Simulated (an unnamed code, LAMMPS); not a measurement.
# Glassy CaAl2Si2O8 (91 atoms) in motion, part 4 of 4

How do the atoms of glassy CaAl2Si2O8 (91 atoms) move, and what local order do they keep?

unnamed code; Kohn-Sham DFT, PBE, PAW (set soft_2), plane waves.

The cell: 14 Al, 7 Ca, 56 O and 14 Si. The quench rate of 10 K/ps far exceeds what a furnace or splat quench reaches. The network of bonds at the start is that of the classical potential that made the cell. Sampling is at Γ alone, for a cell whose shortest periodic width is 11 Å.

So far, density (g/cm³): step 5 (distances and neighbours late in the run) 2.71.

**6. Single point at the last frame (continued)**

Electrostatic potential energy in the ac plane at fractional y = 0.578, with atoms of Al and Ca and O and Si within 0.2 Å of it. With pseudopotentials it is smooth inside the atoms' cores, unlike the true potential.

Ten even steps from '_' (-41 eV) to '@' (11 eV), each cell a mean:
```
####--______++%%@@@@@@@@@@@@@@@@%%**++**%%@@@@@@@@%%%%%%@@%%
++**--______++%%@@@@@@@@@@@@@@%%##==::==##%%%%%%@@@@@@@@@@##
%%%%**--::==##@@@@@@@@@@@@@@@@%%##++==++##%%%%%%@@@@@@@@@@%%
@@@@%%%%**--==%%@@@@@@@@@@@@@@@@##**##%%%%@@@@@@@@@@%%%%@@@@
@@@@@@@@**::::##@@@@@@@@@@@@@@@@@@@@@@@@@@@@@@@@@@@@%%%%%%@@
@@@@@@@@%%++++##%%@@@@@@@@@@@@@@@@@@@@@@@@@@@@@@@@%%%%%%@@@@
@@@@@@@@%%********%%@@@@@@@@@@@@@@@@@@@@@@@@@@@@**::::**@@@@
@@@@@@%%**++####++**%%@@@@@@@@@@@@@@@@@@@@@@@@@@==____==%%@@
@@@@@@%%**++####****@@@@@@@@@@@@@@@@@@@@@@@@@@@@##====##@@@@
@@@@%%%%%%**++****%%@@@@@@@@@@@@@@@@@@@@@@@@@@@@@@@@@@@@@@@@
@@@@%%%%%%%%%%%%%%@@@@@@@@@@@@@@%%@@@@@@@@@@@@@@@@@@@@@@@@@@
@@%%%%%%%%@@@@@@@@@@@@@@@@@@%%**++**##@@@@@@@@@@@@@@@@@@@@@@
%%**++**##%%@@@@@@@@@@@@@@%%++______==######%%@@@@@@@@@@%%%%
##==::--******%%@@@@@@@@@@%%==______--==....==%%%%%%##==::==
**==::--++::::**@@@@@@@@@@%%++::..::**==____--%%%%%%**..__..
%%##**####++++%%@@@@@@@@##--..==**##%%%%++++##%%%%%%##==::++
@@%%%%%%@@@@%%%%%%%%@@@@++____::%%@@@@@@@@@@@@@@@@@@@@@@@@@@
@@@@@@@@@@@@%%%%####%%%%##==--**@@@@@@@@@@@@@@@@@@@@@@@@@@@@
@@@@@@@@@@@@%%##****##%%@@@@%%@@@@@@@@@@@@@@@@@@%%%%%%%%@@@@
@@@@@@@@@@@@%%%%####%%%%@@@@@@@@@@@@@@@@@@@@@@%%%%##**##%%%%
%%@@@@@@@@@@@@%%%%%%%%@@@@@@@@@@@@@@@@@@@@@@@@%%++::__..++##
%%@@@@@@@@@@@@%%%%@@@@@@@@@@@@@@@@%%@@@@@@@@%%##==______--##
%%@@%%%%%%%%##++**@@@@@@@@@@@@@@@@%%%%@@@@@@@@%%++..__..==##
@@%%##==--++**++**@@@@@@@@@@@@@@@@%%%%%%@@@@@@%%%%**++**##%%
```
Columns run along a (10.6 Å; values clipped at the 3rd and 97th percentile), rows up along c (10.6 Å). Atoms in or near the plane, at fractional coordinates: Al at (0.22, 0.66), Ca at (0.88, 0.09), O at (0.86, 0.68), O at (0.94, 0.39), O at (0.47, 0.31), O at (0.69, 0.40), Si at (0.13, 0.94), Si at (0.54, 0.44).

Mean Löwdin charges: Al +1.32, Ca +1.81, O -0.87, Si +1.69 e (they miss 1.2 % of the electrons, so they add up to more than the cell's charge).

Local excerpt of 13 atoms (numbers count through the whole input) about O58, which has 4 bonded neighbours where the commonest count for O is 3; x, y, z are measured from there.

```csv
atom,x,y,z,distance (Å),bonds,Löwdin charge (e),Fx,Fy,Fz (eV/Å)
O58,0.00,0.00,0.00,0.00,4,-0.91,-0.81,1.67,0.15
Si88,-0.32,0.36,-1.61,1.68,4,1.62,0.95,-1.46,-0.27
Al10,-0.07,-1.58,0.63,1.70,4,1.39,-0.23,-2.67,-0.24
Ca17,1.98,1.55,-0.05,2.52,6,1.77,-0.63,-0.57,-0.17
Ca20,-1.70,1.91,0.34,2.58,5,1.82,0.34,0.96,0.95
O28,-0.41,-1.16,-2.29,2.60,3,-0.83,-0.46,0.02,-0.74
O65,0.94,0.99,-2.25,2.63,3,-0.94,0.80,1.34,-0.58
O63,-1.85,0.91,-1.68,2.66,3,-0.90,-0.08,0.42,-0.02
O24,-1.59,-2.38,-0.31,2.88,3,-0.81,0.43,0.82,0.31
O52,1.00,-2.71,-0.08,2.89,2,-0.86,0.06,0.72,0.40
O26,0.29,2.90,-0.49,2.96,3,-1.08,-0.08,-1.48,0.12
O64,-0.46,-2.03,2.24,3.06,2,-0.82,0.65,0.05,-1.05
O45,3.03,-0.68,-0.45,3.14,3,-0.99,0.35,0.57,-0.47
```

The column of bonds counts only the pairs O-Al within 2.49 Å, O-Si within 2.12 Å, O-Ca within 2.98 Å; other neighbours, such as metal atoms beside each other in a compound, aren't counted, and periodic images can show an atom twice.

**7. Results**

| Property | Result |
| --- | --- |
| mean temperature, second half | 339.2 K |
| temperature swing, second half | 22.64 K |
| mean pressure, second half | 1.998 GPa |
| free energy per atom | -670.7400 eV/atom |
| pressure | 2.306 GPa |
| r.m.s. force component | 0.8639 eV/Å |
| gap (highest filled to lowest empty level) | 3.108 eV |
| wall time of the 3 DFT runs | 48 min |

In words: Over the second half of 354 fs the temperature averages 339 K with swings of 23 K r.m.s. The count of bonds goes from 154 in the first frame to 155 in the last, by one set of cutoffs: 1 pairs passed out of them and 2 came within. The run spans 0.35 ps, too short for its means to be equilibrium values. With the cutoffs above, 93 % of Al atoms have 4, 71 % of Ca atoms have 6, 59 % of O atoms have 3 and all Si atoms have 4 bonded neighbours. 77 % of the oxygens bridge two formers (Si and Al) and 11 % are non-bridging; 12 % join three. Between filled and empty levels lie 3.11 eV (at Γ alone); a semilocal functional tends to put such gaps too low. In a disordered cell it changes from sample to sample, and tail or defect levels can set it.

Caveats: The network of bonds at the start is that of the classical potential that made the cell; in DFT 1 of its 154 bonded pairs passed out of the cutoffs and 2 came within them. The pressure of 2.3 GPa is that of one thermal frame at a volume set beforehand, without the kinetic term.

Against the measurements quoted at the start:

| quantity | measured | this cell | difference | method of the measurement |
| --- | --- | --- | --- | --- |
| nearest Si–O distance | 1.6 Å | 1.64 Å | +2.5 % | high-energy XRD, PDF Gaussian fit |
| number of O about Si | 3.85 | 4 | +3.9 % | high-energy XRD, PDF Gaussian fit |
| nearest Al–O distance | 1.75 Å | 1.77 Å | +1.1 % | high-energy XRD, PDF Gaussian fit |
| number of O about Al | 4 | 4.07 | +1.8 % | high-energy XRD, PDF Gaussian fit |
| nearest Ca–O distance | 2.36 Å | 2.33 Å | -1.3 % | high-energy XRD, Gaussian fit to PDF |
| number of O about Ca | 5.2 | 6 | +15.4 % | high-energy XRD, Gaussian fit to PDF |

The cell differs from the measured distances by up to 2.5 % and neighbour counts by up to 15.4 %. Distances of this cell are positions of the first main peak of g(r), or bond means where the peak is narrow; means over all bonds within a cutoff lie farther out for broad shells. The network comes from the model that made the cell; in DFT 1 of its 154 bonded pairs passed out of the cutoffs and 2 came within them. Our coordination numbers hang on a cutoff, and experiments count neighbours in their own ways.

Wall times in the study that this comes from, which may hold more runs than are used here (CaAl2Si2O8, 91 atoms), on shared hosts:

| program | run | level | k-mesh | cutoff | hardware | wall time |
| --- | --- | --- | --- | --- | --- | --- |
| unnamed code | SCF | PBE | 1×1×1 | 420 eV | 4 threads of Arm Neoverse V1 | 12 s |
| unnamed code | dynamics of 354 steps | PBE | 1×1×1 | 420 eV | 4 threads of Arm Neoverse V1 | 48 min |
| unnamed code | SCF and DOS | PBE | 1×1×1 | 420 eV | 4 threads of Arm Neoverse V1 | 20 s |

[Logs are printed without paths, hosts, clocks, repeated set-up lines and the standing remarks that a program may print on its own settings, such as how far it seeks lower states.]

[Hosts, paths, dates, database ids (printed as entryN), source tags and the programs' standing remarks are cut or masked in the printed files.]
